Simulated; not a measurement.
# What GaI3 (model cell, started as ReO3 type) distorts into, part 2 of 3

Which phase does GaI3 (model cell, started as ReO3 type) fall into along its unstable mode, and how much energy does it gain?

DFT PBEsol, scalar-relativistic, plane waves, PAW.

So far. Step 4 (The mode frozen in, largest atomic shift 0.6 Å): The run ends at a pressure of 0.47 GPa, with forces up to 0.36 eV/Å. Step 5 (Energy along the mode, all amplitudes (two of the runs …): The lowest of the steps tried is the last one, at 0.6 Å, 45.6 meV/atom below the parent; the bottom of the well need not coincide with a step.

The structure was built from a prototype and need not be the compound's stable phase.

### 6. Relaxing from the distorted cell

Starting from the lowest point found, all atoms and the cell are let go, so that strain and other modes of the same symmetry can join in.

The input, input.yaml:

```yaml
crystal:
  lattice:
    - [5.5866885338, 0.0, 0.0]
    - [0.0, 5.5866885338, 0.0]
    - [0.0, 0.0, 5.5866885338]
  atoms:
    - { symbol: Ga, position: [0.0620063495, -0.0620063495, -0.0620063495] }
    - { symbol: I, position: [0.5121405919, 0.0231038516, 0.0231038516] }
    - { symbol: I, position: [-0.0231038516, 0.4878594081, 0.0231038516] }
    - { symbol: I, position: [-0.0231038516, 0.0231038516, 0.4878594081] }
kpoints:
  mp_grid: { grid: [8, 8, 8] }
hamiltonian:
  xc: pbesol
scf:
  occupations: { method: methfessel_paxton, width: 0.15 }
output:
  forces: true
  stress: true
  eigenvalues: true
relax:
  adjacent_minimum: "off"
  f_tol: 0.002
  max_steps: 120
  cell: { stress_tol: 0.03 }
```

Run with:

```bash
> dft run input.yaml --threads 4 --pin off --max-ram 7168MiB --backend cpu --events-out ev --progress --plain --runs-dir out
```

Numbers of over 12 decimals in the logs are rounded to 6 here.

The program printed:

```text
[...]
Crystal: 4 atoms, lattice volume = 174.367 Å³
Basis set: ecut = 420 eV, 3407 PW (Γ), exchange–correlation on 80×80×80 points (8 copies of the dense FFT grid, shifted against one another)
Bands: 39, of which v1, the nominal top of the filled ones, is band 32 counted from 1 (31 counted from 0)
Symmetry: 6 space group operations
[...]
k-points: 65 of 512 (time reversal used)
[...]
SCF iter   1: F=—  HF=-26040.741989 eV  |F-HF|=—  |Δ(HF+E_count)|=         —  Δρ=2.34e-3  dr2=7.09e-3  ethr=1.77e-3  ⟨swp⟩=8.5  Hψ=11640  notcnv=0  defer=16
[...]
SCF iter   7: F=-26040.739835 eV  HF=-26040.739835 eV  |F-HF|=3.27e-8  |Δ(HF+E_count)|=   6.90e-8  S|Δr|=    0.00e0  Δρ=4.60e-6  dr2=4.61e-8  ethr=1.56e-10  ⟨swp⟩=12.2  Hψ=11740  notcnv=0
SCF 1 converged in 7 iterations: F = -26040.739835 eV  dr2 = 4.61e-8
[...]
relax step   1: F+E_penalty+E_count = -26040.73983531 eV  Δ(F+E_penalty+E_count) = +0.000e0 eV  max|allowed force component| = 2.077e-1 eV/Å  Δτ_max = 0.0000 Å  P = +0.473 GPa  Ω = 174.367 Å³  (7 SCF iters, dr2 threshold 1.00e-7 eV, accepted)
Crystal: 4 atoms, lattice volume = 178.203 Å³
Basis set: ecut = 420 eV, 3455 PW (Γ), exchange–correlation on 80×80×80 points (8 copies of the dense FFT grid, shifted against one another)
[...]
iter 1 solved again at ethr=8.15e-5 eV; its pass at ethr=3.10e-3 eV (dr2=5.22e-2 eV) is discarded
[...]
SCF iter   7: F=-26040.782664 eV  HF=-26040.782664 eV  |F-HF|=2.75e-9  |Δ(HF+E_count)|=   3.94e-7  S|Δr|=    0.00e0  Δρ=4.10e-6  dr2=2.47e-8  ethr=6.25e-10  ⟨swp⟩=6.0  Hψ=10130  notcnv=0
SCF 2 converged in 7 iterations: F = -26040.782664 eV  dr2 = 2.47e-8
[...]
relax step   2: F+E_penalty+E_count = -26040.78266434 eV  Δ(F+E_penalty+E_count) = -4.283e-2 eV  max|allowed force component| = 2.649e-1 eV/Å  Δτ_max = 0.0760 Å  P = +0.044 GPa  Ω = 178.203 Å³  energy of the carried Pulay correction = -5.049e-4 eV  (7 SCF iters, dr2 threshold 4.00e-7 eV, accepted)
Crystal: 4 atoms, lattice volume = 187.045 Å³
Basis set: ecut = 420 eV, 3731 PW (Γ), exchange–correlation on 80×80×80 points (8 copies of the dense FFT grid, shifted against one another)
[...]
SCF iter   7: F=-26040.910942 eV  HF=-26040.910942 eV  |F-HF|=7.60e-8  |Δ(HF+E_count)|=   2.03e-7  S|Δr|=    0.00e0  Δρ=1.13e-5  dr2=1.76e-7  ethr=6.25e-10  ⟨swp⟩=10.8  Hψ=13939  notcnv=0
SCF 3 converged in 7 iterations: F = -26040.910942 eV  dr2 = 1.76e-7
relax step   3: F+E_penalty+E_count = -26040.91094218 eV  Δ(F+E_penalty+E_count) = -1.283e-1 eV  max|allowed force component| = 4.549e-1 eV/Å  Δτ_max = 0.1925 Å  P = -0.376 GPa  Ω = 187.045 Å³  energy of the carried Pulay correction = -1.628e-3 eV  (7 SCF iters, dr2 threshold 4.00e-7 eV, accepted)
[... from here on, the SCF cycles and remarks between the steps are left out ...]
relax step   4: F+E_penalty+E_count = -26041.05432411 eV  Δ(F+E_penalty+E_count) = -1.434e-1 eV  max|allowed force component| = 5.870e-1 eV/Å  Δτ_max = 0.1944 Å  P = -0.468 GPa  Ω = 193.789 Å³  energy of the carried Pulay correction = -2.448e-3 eV  (8 SCF iters, dr2 threshold 4.00e-7 eV, accepted)
relax step   5: F+E_penalty+E_count = -26041.23151915 eV  Δ(F+E_penalty+E_count) = -1.772e-1 eV  max|allowed force component| = 1.545e-1 eV/Å  Δτ_max = 0.1942 Å  P = +0.231 GPa  Ω = 202.021 Å³  energy of the carried Pulay correction = -3.410e-3 eV  (8 SCF iters, dr2 threshold 4.00e-7 eV, accepted)
relax step   6: F+E_penalty+E_count = -26041.23082661 eV  Δ(F+E_penalty+E_count) = +6.925e-4 eV  max|allowed force component| = 3.781e-1 eV/Å  Δτ_max = 0.0649 Å  P = +1.242 GPa  Ω = 207.926 Å³  energy of the carried Pulay correction = -4.075e-3 eV  (6 SCF iters, dr2 threshold 4.00e-7 eV, rejected (line search))
relax step   7: F+E_penalty+E_count = -26041.24981149 eV  Δ(F+E_penalty+E_count) = -1.829e-2 eV  max|allowed force component| = 5.261e-2 eV/Å  Δτ_max = 0.0187 Å  P = +0.351 GPa  Ω = 205.337 Å³  energy of the carried Pulay correction = -3.786e-3 eV  (10 SCF iters, accepted)
relax step   8: F+E_penalty+E_count = -26041.27013801 eV  Δ(F+E_penalty+E_count) = -2.033e-2 eV  max|allowed force component| = 2.805e-2 eV/Å  Δτ_max = 0.0136 Å  P = +0.205 GPa  Ω = 212.045 Å³  energy of the carried Pulay correction = -4.526e-3 eV  (6 SCF iters, dr2 threshold 4.00e-7 eV, accepted)
relax step   9: F+E_penalty+E_count = -26041.27811310 eV  Δ(F+E_penalty+E_count) = -7.975e-3 eV  max|allowed force component| = 7.630e-3 eV/Å  Δτ_max = 0.0435 Å  P = -0.086 GPa  Ω = 225.677 Å³  energy of the carried Pulay correction = -5.956e-3 eV  (6 SCF iters, dr2 threshold 4.00e-7 eV, accepted)
relax step  10: F+E_penalty+E_count = -26041.27963459 eV  Δ(F+E_penalty+E_count) = -1.521e-3 eV  max|allowed force component| = 2.848e-3 eV/Å  Δτ_max = 0.0216 Å  P = +0.000 GPa  Ω = 221.895 Å³  energy of the carried Pulay correction = -5.569e-3 eV  (6 SCF iters, dr2 threshold 3.15e-8 eV, accepted)
relax step  11: F+E_penalty+E_count = -26041.27967958 eV  Δ(F+E_penalty+E_count) = -4.498e-5 eV  max|allowed force component| = 1.899e-4 eV/Å  Δτ_max = 0.0010 Å  P = +0.000 GPa  Ω = 221.794 Å³  energy of the carried Pulay correction = -5.559e-3 eV  (6 SCF iters, dr2 threshold 5.07e-10 eV, accepted)
relax step  12: F+E_penalty+E_count = -26041.29537127 eV  Δ(F+E_penalty+E_count) = -1.569e-2 eV  max|allowed force component| = 2.090e-3 eV/Å  Δτ_max = 0.0000 Å  P = +0.141 GPa  Ω = 221.794 Å³  stress off target by 3.10e-1 GPa  SCF on the basis re-selected at this cell (its energy is not comparable with the rows above)  (10 SCF iters)
relax step  13: F+E_penalty+E_count = -26041.30125620 eV  Δ(F+E_penalty+E_count) = -5.885e-3 eV  max|allowed force component| = 3.772e-4 eV/Å  Δτ_max = 0.0030 Å  P = +0.098 GPa  Ω = 226.089 Å³  energy of the carried Pulay correction = -4.373e-4 eV  (6 SCF iters, dr2 threshold 2.40e-7 eV, accepted)
relax step  14: F+E_penalty+E_count = -26041.30764969 eV  Δ(F+E_penalty+E_count) = -6.393e-3 eV  max|allowed force component| = 3.153e-2 eV/Å  Δτ_max = 0.0121 Å  P = -0.030 GPa  Ω = 236.338 Å³  energy of the carried Pulay correction = -1.535e-3 eV  (7 SCF iters, dr2 threshold 1.19e-7 eV, accepted)
relax step  15: F+E_penalty+E_count = -26041.30845756 eV  Δ(F+E_penalty+E_count) = -8.079e-4 eV  max|allowed force component| = 7.445e-4 eV/Å  Δτ_max = 0.0128 Å  P = +0.012 GPa  Ω = 238.581 Å³  energy of the carried Pulay correction = -1.785e-3 eV  (7 SCF iters, dr2 threshold 6.21e-8 eV, accepted)
relax step  16: F+E_penalty+E_count = -26041.30842536 eV  Δ(F+E_penalty+E_count) = +3.220e-5 eV  max|allowed force component| = 1.149e-3 eV/Å  Δτ_max = 0.0010 Å  P = +0.003 GPa  Ω = 240.432 Å³  energy of the carried Pulay correction = -1.994e-3 eV  (9 SCF iters, accepted)
[...]
SCF iter  10: F=-26041.310157 eV  HF=-26041.310157 eV  |F-HF|=1.09e-11  |Δ(HF+E_count)|=  4.95e-10  S|Δr|=    0.00e0  Δρ=3.35e-8  dr2=2.93e-12  ethr=1.00e-12  ⟨swp⟩=7.5  Hψ=14486  notcnv=0
SCF 17 converged in 10 iterations: F = -26041.310157 eV  dr2 = 2.93e-12
relax step  17: F+E_penalty+E_count = -26041.31015691 eV  Δ(F+E_penalty+E_count) = -1.732e-3 eV  max|allowed force component| = 1.143e-3 eV/Å  Δτ_max = 0.0000 Å  P = +0.001 GPa  Ω = 240.432 Å³  stress off target by 8.60e-3 GPa  SCF on the basis re-selected at this cell (its energy is not comparable with the rows above)  (10 SCF iters)
[...]
SCF converged after 10 iterations
[...]
Free energy (F): -26041.310157 eV
[...]
Internal energy: -26041.310157 eV  (E = F + TS)
E sigma→0 (E₀):  -26041.310157 eV
Fermi energy:    1.323943 eV
Step filling:    the computed levels leave a gap of 1.6856 eV = 11.2 smearing widths at the electron count; against every level under it full and every level over it empty, smearing changes F+E_penalty+E_count by +3.59e-15 meV and its σ→0 estimate by -5.48e-14 meV
[...]
--- Forces (eV/Å), atoms counted from 1 ---
  atom   1  Ga    -0.00114333     0.00114333     0.00114333
  atom   2  I      0.00060738    -0.00026820    -0.00026820
  atom   3  I      0.00026820    -0.00060738    -0.00026820
  atom   4  I      0.00026820    -0.00026820    -0.00060738
  max |Σ_I F_I| component: 4.39e-7 eV/Å
--- Stress (GPa, compression-positive) ---
        0.001072      -0.003764      -0.003764
       -0.003764       0.001072       0.003764
       -0.003764       0.003764       0.001072
  P = ⅓ Tr σ = 0.0011 GPa (0.011 kbar)
--- Band table (eV; the first three rows and the last of 65) ---
  k-point 0: bands = [... 28 lower, -0.4401, -0.0080, -0.0080, 0.2257, 2.1649, 3.3001, 5.3767, 6.1038, ... 3 higher]
  k-point 1: bands = [... 28 lower, -0.4362, -0.0813, -0.0397, 0.1917, 2.3533, 3.3749, 5.4832, 6.1211, ... 3 higher]
  k-point 2: bands = [... 28 lower, -0.4794, -0.1806, -0.1454, 0.1363, 2.7824, 3.5628, 5.7606, 6.1739, ... 3 higher]
  k-point 64: bands = [... 28 lower, -0.3426, 0.1634, 0.1634, 0.4793, 2.4361, 4.1812, 6.1278, 6.1278, ... 3 higher]
--- Relaxed structure (15 steps of the walk, 14 accepted, 2 SCFs on fresh bases) ---
  F+E_penalty+E_count = -26041.31015691 eV   max|allowed force component| = 1.143e-3 eV/Å   (the final SCF, on the basis selected at the relaxed cell)
  cell:  # Å, volume = 240.4317 Å³
    - [6.234667, -0.325833, -0.325833]
    - [-0.325833, 6.234667, 0.325833]
    - [-0.325833, 0.325833, 6.234667]
  atoms:
    - { symbol: Ga, position: [0.132611, -0.132611, -0.132611] }
    - { symbol: I, position: [0.472384, 0.038527, 0.038527] }
    - { symbol: I, position: [-0.038527, 0.527616, 0.038527] }
    - { symbol: I, position: [-0.038527, 0.038527, 0.527616] }
```

The job ended after 4.8 min (4 threads of Arm Neoverse V2, shared host; peak memory 0.85 GiB).

Step by step:

```
step  energy less that of the first step (eV)  largest force component (eV/Å)  pressure (GPa)  volume (Å³)
   1                                   0.0000                          0.2077            0.47       174.37
   2                                  -0.0428                          0.2649            0.04       178.20
   3                                  -0.1711                          0.4549           -0.38       187.04
   4                                  -0.3145                          0.5870           -0.47       193.79
   5                                  -0.4917                          0.1545            0.23       202.02
   6                                  -0.4910                          0.3781            1.24       207.93
   7                                  -0.5100                          0.0526            0.35       205.34
   8                                  -0.5303                          0.0280            0.21       212.04
   9                                  -0.5383                          0.0076           -0.09       225.68
  10                                  -0.5398                          0.0028            0.00       221.90
  11                                  -0.5398                          0.0002            0.00       221.79
 12*                                  -0.5555                          0.0021            0.14       221.79
  13                                  -0.5614                          0.0004            0.10       226.09
  14                                  -0.5678                          0.0315           -0.03       236.34
  15                                  -0.5686                          0.0007            0.01       238.58
  16                                  -0.5686                          0.0011            0.00       240.43
 17*                                  -0.5703                          0.0011            0.00       240.43
```

Relaxation steps marked * repeat the geometry before them on a plane-wave basis chosen anew for their cell, so energy and pressure can jump there. Relaxation step 6 was tried and not accepted.

Forces are held to the 6 operations that the run works with; a distortion that breaks them can't arise in this run.

```
     cell as run  before  after   change
           a (Å)   5.587  6.252  +11.9 %
           b (Å)   5.587  6.252  +11.9 %
           c (Å)   5.587  6.252  +11.9 %
           α (°)   90.00  83.88   -6.8 %
           β (°)   90.00  96.12   +6.8 %
           γ (°)   90.00  96.12   +6.8 %
volume (Å³/atom)   43.59  60.11  +37.9 %
```

The atoms that moved most (Å, as changes of fractional coordinates times the final cell):

| atom | dx | dy | dz | length |
| --- | --- | --- | --- | --- |
| Ga1 | 0.486 | -0.486 | -0.486 | 0.842 |
| I3 | -0.114 | 0.258 | 0.114 | 0.304 |
| I4 | -0.114 | 0.114 | 0.258 | 0.304 |
| I2 | -0.258 | 0.114 | 0.114 | 0.304 |

Final coordinates:

```xyz
4
Lattice="6.2347 -0.3258 -0.3258 -0.3258 6.2347 0.3258 -0.3258 0.3258 6.2347" Properties=species:S:1:pos:R:3 pbc="T T T"
Ga    0.9132   -0.9132   -0.9132
I     2.9200    0.0988    0.0988
I    -0.4247    3.3146    0.4247
I    -0.4247    0.4247    3.3146
```

This step gave:

* pressure: 0.001072 GPa
* gap on the k-mesh: 1.686 eV
* volume per atom: 60.11 Å³

The distorted start has space group R3m; the relaxation ends in R3m.

### 7. The new phase in its own primitive cell

The relaxed structure is symmetrised, reduced to its primitive cell and relaxed tightly, as its phonons need.

The input, input.yaml:

```yaml
crystal:
  lattice:
    - [4.1781770814, 2.4122716626, 3.9758261461]
    - [-4.1781770814, 2.4122716626, 3.9758261461]
    - [0.0, -4.8245433253, 3.9758261461]
  atoms:
    - { symbol: Ga, position: [0.1326105163, 0.1326105163, 0.1326105163] }
    - { symbol: I, position: [0.9614725533, 0.9614725533, 0.4723836153] }
    - { symbol: I, position: [0.4723836153, 0.9614725533, 0.9614725533] }
    - { symbol: I, position: [0.9614725533, 0.4723836153, 0.9614725533] }
kpoints:
  mp_grid: { grid: [6, 6, 6] }
hamiltonian:
  xc: pbesol
scf:
  occupations: { method: fixed }
output:
  forces: true
  stress: true
  eigenvalues: true
relax:
  adjacent_minimum: "off"
  f_tol: 0.001
  max_steps: 60
  cell: { stress_tol: 0.01 }
```

The program printed:

```text
[...]
Crystal: 4 atoms, lattice volume = 240.432 Å³
Basis set: ecut = 420 eV, 4711 PW (Γ), exchange–correlation on 90×90×90 points (8 copies of the dense FFT grid, shifted against one another)
Bands: 39, of which v1, the nominal top of the filled ones, is band 32 counted from 1 (31 counted from 0)
Symmetry: 6 space group operations
[...]
k-points: 32 of 216 (time reversal used)
[...]
--- Relaxed structure (6 steps of the walk, 5 accepted, 1 SCFs on fresh bases) ---
[...]
cell:  # Å, volume = 241.1891 Å³
    - [4.175781, 2.410888, 3.992930]
    - [-4.175781, 2.410888, 3.992930]
    - [0, -4.821777, 3.992930]
  atoms:
    - { symbol: Ga, position: [0.132545, 0.132545, 0.132545] }
    - { symbol: I, position: [0.961395, 0.961395, 0.472605] }
    - { symbol: I, position: [0.472605, 0.961395, 0.961395] }
    - { symbol: I, position: [0.961395, 0.472605, 0.961395] }
[key lines of the parts left out:]
SCF converged after 9 iterations
Free energy (F): -26041.310175 eV
Fermi energy:    0.456289 eV
P = ⅓ Tr σ = -0.0005 GPa (-0.005 kbar)
```

Run time: 99 s. Hardware: 4 threads; peak memory 0.66 GiB.

The steps of the relaxation:

```
step  energy less that of the first step (eV)  largest force component (eV/Å)  pressure (GPa)  volume (Å³)
   1                                   0.0000                          0.0020            0.00       240.43
   2                                   0.0000                          0.0003            0.00       240.45
   3                                   0.0000                          0.0022            0.00       240.58
   4                                   0.0001                          0.0126            0.00       241.10
   5                                   0.0000                          0.0008            0.00       240.82
   6                                   0.0000                          0.0004            0.00       241.19
  7*                                   0.0000                          0.0004            0.00       241.19
```

Relaxation steps marked * repeat the geometry before them on a plane-wave basis chosen anew for their cell, so energy and pressure can jump there. Relaxation step 4 was tried and not accepted.

Forces are held to the 6 operations that the run works with; a distortion that breaks them can't arise in this run.

| conventional cell, symmetrised | before | after | change |
| --- | --- | --- | --- |
| a (Å) | 8.356 | 8.352 | -0.1 % |
| b (Å) | 8.356 | 8.352 | -0.1 % |
| c (Å) | 11.927 | 11.979 | +0.4 % |
| volume (Å³/atom) | 60.11 | 60.30 | +0.3 % |

This step gave:

```yaml
pressure: -4.85e-4 GPa
gap_on_the_k_mesh: 1.687 eV
volume_per_atom: 60.30 Å³
direct_gap_on_mesh: 1.933 eV
```

The largest force component left is 0.40 meV/Å and the pressure is 0.000 GPa, within the tolerances set. The cell now holds 60.30 Å³/atom.

(Continued in part 3 of 3.)

[Logs are printed without paths, hosts, clocks, repeated set-up lines and the standing remarks that a program may print on its own settings, such as how far it seeks lower states.]

[Hosts, paths, dates, database ids (printed as entryN), source tags and the programs' standing remarks are cut or masked in the printed files.]
